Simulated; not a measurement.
# Simulated STM of Pb(111)-(2x2)-F, top site, part 2 of 3

Aim: Tersoff-Hamann images and vacuum spectra of Pb(111)-(2x2)-F, top site.

Plane-wave DFT, PBE, built-in PAW (the session's first sound run).

So far, work function, upper face (eV): step 2 (relaxing the slab) 5.81.

### 3. Band densities for the images

This step: plane-wave DFT, PBE, built-in PAW; Tersoff-Hamann images.

In the Tersoff-Hamann model the current follows the density of the states between the Fermi level and the bias, at the tip's place. That density is a faint tail, so the mesh is dense, empty bands are added and converged tightly, and narrow windows give the spectrum.

The input, input.yaml:

```yaml
crystal:
  lattice:
    - [7.0003571337, 0.0, 0.0]
    - [3.5001785669, 6.0624871134, 0.0]
    - [0.0, 0.0, 27.64385342]
  atoms:
    - { symbol: Pb, position: [0.0, 0.0, 0.3074824581] }
    - { symbol: Pb, position: [0.0, 0.5, 0.3074824581] }
    - { symbol: Pb, position: [0.5, 0.0, 0.3074824581] }
    - { symbol: Pb, position: [0.5, 0.5, 0.3074824581] }
    - { symbol: Pb, position: [0.1666666667, 0.1666666667, 0.4108647105] }
    - { symbol: Pb, position: [0.1666666667, 0.6666666667, 0.4108647105] }
    - { symbol: Pb, position: [0.6666666667, 0.1666666667, 0.4108647105] }
    - { symbol: Pb, position: [0.6666666667, 0.6666666667, 0.4108647105] }
    - { symbol: Pb, position: [0.3333333333, 0.3333333333, 0.5208579294] }
    - { symbol: Pb, position: [0.3378335204, 0.8310832398, 0.5176262836] }
    - { symbol: Pb, position: [0.8310832398, 0.3378335204, 0.5176262836] }
    - { symbol: Pb, position: [0.8310832398, 0.8310832398, 0.5176262836] }
    - { symbol: Pb, position: [0.0, 0.0, 0.6390668474] }
    - { symbol: Pb, position: [0.0012050224, 0.4993974888, 0.6214441212] }
    - { symbol: Pb, position: [0.4993974888, 0.0012050224, 0.6214441212] }
    - { symbol: Pb, position: [0.4993974888, 0.4993974888, 0.6214441212] }
    - { symbol: F, position: [0.0, 0.0, 0.7152603364] }
kpoints:
  mp_grid: { grid: [12, 12, 1] }
hamiltonian:
  xc: pbe
scf:
  occupations: { method: fermi_dirac, width: 0.05 }
  convergence: { dr2_threshold: 1.0e-09 }
  n_extra_bands: 33
efield:
  axis: 3
  dipole_correction: true
  ramp_position: 0.97
  ramp_width: 0.06
output:
  band_densities:
    - { e_range: [-0.05, 0] }
    - { e_range: [-0.4, 0] }
    - { e_range: [-1.2, 0] }
    - { e_range: [0, 0.05] }
    - { e_range: [0, 0.4] }
    - { e_range: [0, 1.2] }
    - { e_range: [-2.0, -1.8] }
    - { e_range: [-1.8, -1.6] }
    - { e_range: [-1.6, -1.4] }
    - { e_range: [-1.4, -1.2] }
    - { e_range: [-1.2, -1.0] }
    - { e_range: [-1.0, -0.8] }
    - { e_range: [-0.8, -0.6] }
    - { e_range: [-0.6, -0.4] }
    - { e_range: [-0.4, -0.2] }
    - { e_range: [-0.2, 0.0] }
    - { e_range: [0.0, 0.2] }
    - { e_range: [0.2, 0.4] }
    - { e_range: [0.4, 0.6] }
    - { e_range: [0.6, 0.8] }
    - { e_range: [0.8, 1.0] }
    - { e_range: [1.0, 1.2] }
    - { e_range: [1.2, 1.4] }
    - { e_range: [1.4, 1.6] }
    - { e_range: [1.6, 1.8] }
    - { e_range: [1.8, 2.0] }
  band_residual_tolerance: 0.0001
  dos: { projected: true, e_range: [-5, 4] }
  write_potential: true
  write_density: true
  volumetric_format: npy
basis:
  ecutwfc: "600 eV"
```

Command:

```
$ dft run input.yaml --threads 4 --pin off --max-ram 12288MiB --backend cpu --events-out ev --progress --plain --runs-dir out
```

Numbers of over 12 decimals in the logs are rounded to 6 here.

Log:

```text
[...]
Crystal: 17 atoms, lattice volume = 1173.193 Å³
Basis set: ecut = 600 eV, 39051 PW (Γ)
Bands: 149, of which v1, the nominal top of the filled ones, is band 116 counted from 1 (115 counted from 0)
Symmetry: 6 space group operations
[...]
k-points: 19 of 144 (time reversal used)
[...]
SCF iter   1: F=—  HF=-191309.616575 eV  |F-HF|=—  |Δ(HF+E_count)|=         —  Δρ=1.61e-3  dr2=5.00e-1  ethr=1.77e-3  p=-0.416 e·Å  D=-6.41e-2 V/Å  ΔV_dip=1.77 eV  dr2_dipole=2.80e-1  V_vac-E_F(+/−)=5.52/3.75 eV  ⟨swp⟩=8.1  Hψ=13758  notcnv=0  defer=108
[...]
SCF iter  10: F=-191309.599994 eV  HF=-191309.599994 eV  |F-HF|=8.73e-11  |Δ(HF+E_count)|=  4.07e-10  Δρ=7.60e-8  dr2=1.11e-10  ethr=1.00e-12  p=-0.473 e·Å  D=-7.29e-2 V/Å  ΔV_dip=2.01 eV  dr2_dipole=5.59e-12  V_vac-E_F(+/−)=5.82/3.81 eV  ⟨swp⟩=18.8  Hψ=17004  notcnv=0
SCF 1 converged in 10 iterations: F = -191309.599994 eV  dr2 = 1.11e-10
[...]
WARN: The output density's exchange-correlation potential varies sharply where the density is thin. Do not read a vacuum level from v_tot or v_xc, or from such a field of the output density. On a cell that repeats whose density bears no net charge and no dipole along the vacuum's axis use v_es (v_loc + v_h of the components); under efield.dipole_correction with no amplitude use v_es + v_field, which holds any externa [...]
SCF converged after 10 iterations
Free energy (F): -191309.599994 eV
[...]
Internal energy: -191309.531730 eV  (E = F + TS)
E sigma→0 (E₀):  -191309.565862 eV
Entropy (-TS):   -0.068264 eV (-4.016 meV/atom)
Fermi energy:    1.771270 eV
Dipole field:    D = -0.072888 V/Å  (p = -0.472570 e·Å, saw-weighted, corrected)
Work function:   Φ+ = 5.8210 eV   Φ− = 3.8061 eV
[...]
--- Band table (eV; the first three rows and the last of 19) ---
  k-point 0: bands = [... 112 lower, -0.3052, 0.4384, 2.5666, 2.5666, 2.7511, 2.8966, 2.9463, 2.9463, ... 29 higher]
  k-point 1: bands = [... 112 lower, -0.0902, 0.4645, 2.2309, 2.4326, 2.6037, 2.8935, 3.0797, 3.1454, ... 29 higher]
  k-point 2: bands = [... 112 lower, 0.4501, 0.5436, 1.7494, 2.2081, 2.3920, 2.9369, 3.2001, 3.2585, ... 29 higher]
  k-point 18: bands = [... 112 lower, 1.4748, 1.4988, 1.6926, 1.7715, 1.9680, 2.2501, 2.2817, 2.3943, ... 29 higher]
--- Band densities, each state counted as filled ---
  window                                       electrons  max residual (eV)  cut levels
  e_range: [-0.05, 0]                           0.694444             3.4e-6           0
  e_range: [-0.4, 0]                            3.527778             3.4e-6           0
  e_range: [-1.2, 0]                           11.097222             3.4e-6           0
  e_range: [0, 0.05]                            0.166667             3.6e-6           0
  e_range: [0, 0.4]                             2.527778             2.1e-5           0
  e_range: [0, 1.2]                            11.375000             3.3e-5           0
  e_range: [-2, -1.8]                           2.805556             1.2e-6           0
  e_range: [-1.8, -1.6]                         2.361111             1.4e-6           0
  e_range: [-1.6, -1.4]                         2.083333             1.9e-6           0
  e_range: [-1.4, -1.2]                         1.527778             2.3e-6           0
  e_range: [-1.2, -1]                           1.708333             2.4e-6           0
  e_range: [-1, -0.8]                           2.111111             1.3e-6           0
  e_range: [-0.8, -0.6]                         2.097222             1.9e-6           0
  e_range: [-0.6, -0.4]                         1.652778             1.6e-6           0
  e_range: [-0.4, -0.2]                         1.722222             1.9e-6           0
  e_range: [-0.2, 0]                            1.805556             3.4e-6           0
  e_range: [0, 0.2]                             1.569444             1.8e-5           0
  e_range: [0.2, 0.4]                           0.958333             2.1e-5           0
  e_range: [0.4, 0.6]                           1.972222             1.5e-5           0
  e_range: [0.6, 0.8]                           1.527778             3.2e-5           0
  e_range: [0.8, 1]                             2.263889             1.6e-5           0
  e_range: [1, 1.2]                             3.083333             3.3e-5           0
  e_range: [1.2, 1.4]                           2.416667             1.9e-5           0
  e_range: [1.4, 1.6]                           2.125000             2.5e-5           0
  e_range: [1.6, 1.8]                           2.541667             1.7e-5           0
  e_range: [1.8, 2]                             1.416667             1.7e-5           0
```

Wall time 4.2 min (4 threads of Arm Neoverse V2, shared host); peak memory 8.9 GiB.

The column dr2 measures how far the density is from self-consistency, as an energy; F and HF (Harris–Foulkes) agree once it is small.

Numbers from this step:

```
energy at zero smearing        : -191309.5659 eV
work function, upper face      : 5.821 eV
work function, lower face      : 3.806 eV
dipole along the normal        : -0.4726 e·Å
decay constant at -0.05 V      : 1.369 Å⁻¹
decay constant at -0.4 V       : 1.380 Å⁻¹
decay constant at -1.2 V       : 1.402 Å⁻¹
decay constant at +0.05 V      : 1.367 Å⁻¹
decay constant at +0.4 V       : 1.354 Å⁻¹
decay constant at +1.2 V       : 1.160 Å⁻¹
step between the vacuum levels : 2.015 eV
```

Tip height over the top atom over a1 and a2. Constant current at the density 4.510e-09 e/Å^3, sample bias +0.05 V.

Ten even steps from '_' (2.80 Å) to '@' (4.02 Å), each cell a mean:
```
@@@@@@@@@@%%%%##**++++==--::::::::::::----==++**##%%%%@@@@@@
@@@@@@@@@@%%%%####**++==----::::::::::::--====++**##%%%%@@@@
@@@@@@@@@@%%%%####**++==----::::::::::::::--====++**####%%%%
%%%%%%%%%%%%%%####**++====--::::::::::::::::----==++****####
####%%%%%%######****++====--::::::::::::::::::----==++++**##
******######******++++==----::::::::::::::::::::::--====++++
++++++++******++++++====----::::::::::::::::::::::::----====
--======++++++========------::::::::::::::::::::::::::::----
::----------------------::::::::::::::::::::::::::::::::::::
::::::::::::::::::::::::::::::::::::::::::::::::::::::::::::
::::::....................::::::::::::::::::::::::::::::::::
::::..........______..........::::::::::::::--------::::::::
::::::......______________......::::::----------------------
----::::....________________....::::------================--
====----::....______________....::::--====++++++++++++++++++
++++====--::::..____________....::::--==++++****************
##****++==----::....________....::----==++****##############
%%####**++++==--::......____....::----==++**####%%%%%%%%%%%%
%%%%%%##****++==--::::..........::::--==++**####%%%%%%@@@@@@
@@@@%%%%####**++==--::::........::::--==++**####%%%%@@@@@@@@
@@@@@@@@%%####**++==--::::::..::::::--==++++**##%%%%@@@@@@@@
@@@@@@@@@@%%####**++==--::::::::::::----==++**##%%%%@@@@@@@@
```
Columns: a1 from 0 to 0.967; rows upwards: a2 from 0 to 0.967.

Tip height over the top atom over a1 and a2. Constant current at the density 5.353e-07 e/Å^3, sample bias +1.2 V.

Ten even steps from '_' (3.45 Å) to '@' (3.73 Å), each cell a mean:
```
@@@@@@%%##**==--::..__________________________..--==**##%%@@
%%@@%%%%##**++--::..____________________________..--==++##%%
##########**++--::..______________________________..::==++**
++++****++++==--::..________________________________..::--==
----========--::::..__________________________________....::
..::::::::::::....________________________________________..
____............____________________________________________
____________________________________________________________
____________________________________________________________
____________________________________________________________
____________________________________________________________
____________________________________________________________
____________________________________________________________
____________________________________________________________
________________________________________________......______
..__________________________________________....::::::::....
::::..____________________________________....::----====----
==--::....________________________________..::--==++++++++++
**++==--::..______________________________..::--++****######
%%##**++==::..____________________________..::--++**##%%%%%%
@@@@%%##++==::..__________________________..::--++**##%%@@@@
@@@@@@%%**++--::..__________________________..::==++##%%@@@@
```
Columns: a1 from 0 to 0.967; rows upwards: a2 from 0 to 0.967.

Tip height over the top atom over a1 and a2. Constant current at the density 1.089e-08 e/Å^3, sample bias -0.05 V.

Values in Å, 12 rows by 16 columns, each cell a mean:
```
3.98 3.97 3.91 3.80 3.65 3.46 3.27 3.14 3.08 3.10 3.20 3.37 3.56 3.73 3.86 3.95
3.89 3.91 3.88 3.80 3.68 3.52 3.33 3.17 3.07 3.05 3.09 3.20 3.37 3.55 3.71 3.83
3.71 3.76 3.76 3.72 3.63 3.50 3.34 3.18 3.06 3.01 3.01 3.06 3.16 3.31 3.47 3.61
3.47 3.55 3.58 3.56 3.51 3.41 3.29 3.17 3.06 3.01 2.98 2.99 3.04 3.12 3.24 3.36
3.22 3.28 3.32 3.34 3.32 3.27 3.20 3.13 3.07 3.02 3.00 2.99 3.00 3.04 3.08 3.15
3.10 3.11 3.12 3.13 3.12 3.12 3.10 3.09 3.08 3.06 3.06 3.05 3.05 3.06 3.07 3.08
3.11 3.07 3.03 2.99 2.97 2.98 3.00 3.04 3.09 3.13 3.16 3.19 3.21 3.20 3.18 3.15
3.27 3.17 3.08 2.99 2.93 2.91 2.93 3.00 3.09 3.19 3.28 3.36 3.41 3.42 3.40 3.35
3.53 3.41 3.27 3.12 3.00 2.93 2.93 2.98 3.10 3.24 3.39 3.51 3.60 3.65 3.66 3.62
3.76 3.65 3.50 3.33 3.16 3.04 2.98 3.00 3.10 3.25 3.43 3.59 3.71 3.79 3.83 3.82
3.92 3.85 3.72 3.56 3.37 3.20 3.08 3.05 3.09 3.22 3.40 3.59 3.75 3.86 3.93 3.95
3.99 3.95 3.85 3.72 3.54 3.34 3.18 3.09 3.09 3.17 3.32 3.52 3.70 3.84 3.94 3.99
```
Columns: a1 from 0 to 0.967; rows upwards: a2 from 0 to 0.967.

Tip height over the top atom over a1 and a2. Constant current at the density 6.134e-08 e/Å^3, sample bias -0.4 V.

Values in Å, 12 rows by 16 columns, each cell a mean:
```
3.99 3.98 3.92 3.81 3.65 3.46 3.26 3.10 3.04 3.06 3.17 3.36 3.56 3.74 3.87 3.95
3.90 3.92 3.89 3.81 3.68 3.52 3.32 3.14 3.03 3.01 3.05 3.18 3.36 3.55 3.72 3.83
3.71 3.76 3.77 3.72 3.63 3.49 3.33 3.16 3.03 2.97 2.97 3.02 3.14 3.30 3.47 3.61
3.47 3.54 3.57 3.56 3.50 3.40 3.28 3.14 3.03 2.96 2.94 2.95 3.00 3.09 3.22 3.35
3.20 3.26 3.31 3.32 3.30 3.25 3.17 3.10 3.03 2.98 2.95 2.95 2.96 2.99 3.05 3.12
3.06 3.07 3.09 3.10 3.10 3.09 3.07 3.05 3.04 3.02 3.02 3.01 3.01 3.02 3.03 3.04
3.07 3.03 2.99 2.97 2.95 2.96 2.97 3.01 3.05 3.09 3.13 3.17 3.19 3.18 3.16 3.12
3.25 3.14 3.05 2.97 2.91 2.90 2.92 2.98 3.06 3.16 3.26 3.35 3.40 3.42 3.40 3.34
3.53 3.40 3.25 3.10 2.98 2.92 2.91 2.96 3.07 3.22 3.37 3.51 3.60 3.65 3.66 3.62
3.76 3.65 3.50 3.31 3.14 3.01 2.96 2.98 3.07 3.23 3.42 3.59 3.72 3.80 3.83 3.82
3.93 3.85 3.73 3.56 3.36 3.17 3.05 3.01 3.06 3.20 3.39 3.59 3.75 3.87 3.93 3.96
4.00 3.95 3.86 3.72 3.53 3.33 3.15 3.05 3.05 3.13 3.31 3.51 3.70 3.85 3.95 4.00
```
Columns: a1 from 0 to 0.967; rows upwards: a2 from 0 to 0.967.

Density over a1 and a2. Constant height 3.5 Å over the top atom, sample bias +0.4 V.

Ten even steps from '0' (0.11 × 1e-7 e/Å³) to '9' (2.10 × 1e-7 e/Å³), each cell a mean:
```
999875432110000000000112345689
888876432210000000000011234567
677765432211000000000001123456
455555432211000000000000111234
334444332211000000000000001122
222232222110000000000000000111
111111111110000000000000000000
001111111000000000000000000000
000000000000000000000000000000
000000000000000000000000000000
000000000000000000000000000000
000000000000000000000000000000
000000000000000000000000000000
000000000000000000000001111000
100000000000000000000111111111
111000000000000000001112222222
221110000000000000011122333333
433211000000000000011223445555
654321100000000000011223456666
876543211000000000001223567888
987654321000000000001123467899
998765321100000000000123456899
```
Columns: a1 from 0 to 0.967; rows upwards: a2 from 0 to 0.967.

The local density of states 4 A over the top atom by energy, zero at the Fermi level; values in e/(Å³ eV):

| energy (eV) | mean over the cell | over F (atom 17) | over Pb (atom 13) |
| --- | --- | --- | --- |
| -1.90 | 2.4e-8 | 1.2e-7 | 1.2e-7 |
| -1.70 | 1.8e-8 | 9.4e-8 | 9.4e-8 |
| -1.50 | 2.5e-8 | 1.4e-7 | 1.4e-7 |
| -1.30 | 4.8e-8 | 1.6e-7 | 1.6e-7 |
| -1.10 | 6.0e-8 | 1.7e-7 | 1.7e-7 |
| -0.90 | 4.6e-8 | 1.5e-7 | 1.5e-7 |
| -0.70 | 5.4e-8 | 1.9e-7 | 1.9e-7 |
| -0.50 | 3.5e-8 | 1.5e-7 | 1.5e-7 |
| -0.30 | 3.5e-8 | 1.5e-7 | 1.5e-7 |
| -0.10 | 4.2e-8 | 1.7e-7 | 1.7e-7 |
| -0.03 | 5.5e-8 | 2.2e-7 | 2.2e-7 |
| 0.03 | 2.3e-8 | 9.6e-8 | 9.6e-8 |
| 0.10 | 3.4e-8 | 1.5e-7 | 1.5e-7 |
| 0.30 | 2.3e-8 | 8.9e-8 | 8.9e-8 |
| 0.50 | 3.9e-8 | 1.2e-7 | 1.2e-7 |
| 0.70 | 3.3e-8 | 9.5e-8 | 9.5e-8 |
| 0.90 | 7.6e-8 | 1.6e-7 | 1.6e-7 |
| 1.10 | 6.2e-7 | 7.1e-7 | 7.1e-7 |
| 1.30 | 5.5e-7 | 9.1e-7 | 9.1e-7 |
| 1.50 | 3.2e-7 | 6.7e-7 | 6.7e-7 |
| 1.70 | 3.5e-7 | 9.2e-7 | 9.2e-7 |
| 1.90 | 2.8e-7 | 6.5e-7 | 6.5e-7 |

States from -1.2 to 0 eV. Planar mean of the window's density against height over the top atom:

| height over the top atom (Å) | planar mean of the window's density (e/Å³) |
| --- | --- |
| 1.50 | 6.5e-5 |
| 1.75 | 3.2e-5 |
| 2.00 | 1.5e-5 |
| 2.25 | 7.6e-6 |
| 2.50 | 3.7e-6 |
| 2.75 | 1.8e-6 |
| 3.00 | 9.1e-7 |
| 3.25 | 4.5e-7 |
| 3.50 | 2.2e-7 |
| 3.75 | 1.1e-7 |
| 4.00 | 5.5e-8 |
| 4.25 | 2.7e-8 |
| 4.50 | 1.3e-8 |
| 4.75 | 6.7e-9 |
| 5.00 | 3.3e-9 |
| 5.25 | 1.6e-9 |
| 5.50 | 7.8e-10 |
| 5.75 | 3.6e-10 |
| 6.00 | 1.5e-10 |
| 6.25 | 5.8e-11 |
| 6.50 | 2.5e-11 |

Projected DOS per atom over height of the atomic layer and energy from the Fermi level. Layers: Pb4 Pb4 Pb4 Pb3 Pb F from below.

Ten even steps from '_' (0.0 states/eV) to '@' (8.1 states/eV), each cell a mean:
```
________..__
________..__
....__..____
....__..____
____________
____________
..____..____
..__________
____________
____________
____________
____________
____________
____________
__....______
____________
____________
________..@@
________..--
____________
____________
____________
```
Columns: height of the atomic layer (Å) from 8.5 to 19.8 (not evenly spaced); rows upwards: energy from the Fermi level (eV) from -4.97 to 3.92.

Band density in the ca plane at fractional y = 0.000, with atoms of Pb and F within 0.2 Å of it.

Ten steps, logarithmic in the rise over the least value, from '0' (0.00 × 1e-3 Å⁻³) to '9' (8.99 × 1e-3 Å⁻³), each cell a mean:
```
44443333567776655457642488742000000000000000
44444334567776655555553145421000000000000000
45555444567776655566653101110000000000000000
55555545566776655566553200000000000000000000
55555555556666555566543210000000000000000000
55555555555555556666654210000000000000000000
55555555555555566666654310000000000000000000
55544445555555666566665320000000000000000000
54444444555555665686565321000000000000000000
54444444555555664776565321000000000000000000
55444444555555665675665321000000000000000000
55555445555555666666664310000000000000000000
55555555555555566666654210000000000000000000
55555555555666555666553210000000000000000000
55555555566666555566553200000000000000000000
55555444566776655566653100000000000000000000
44554434567776655555553123210000000000000000
44444334567776655456542267631000000000000000
44443333567776655466542599852000000000000000
```
Columns run along c (16.0 Å, from fractional 0.39 to 0.97 of the cell), rows up along a (7.0 Å). Atoms in or near the plane, at fractional coordinates: Pb at (0.64, 0.00), Pb at (0.62, 0.50), F at (0.72, 0.00).

(Continued in part 3 of 3.)

[Logs are printed without paths, hosts, clocks, repeated set-up lines and the standing remarks that a program may print on its own settings, such as how far it seeks lower states.]

[Hosts, paths, dates, database ids (printed as entryN), source tags and the programs' standing remarks are cut or masked in the printed files.]
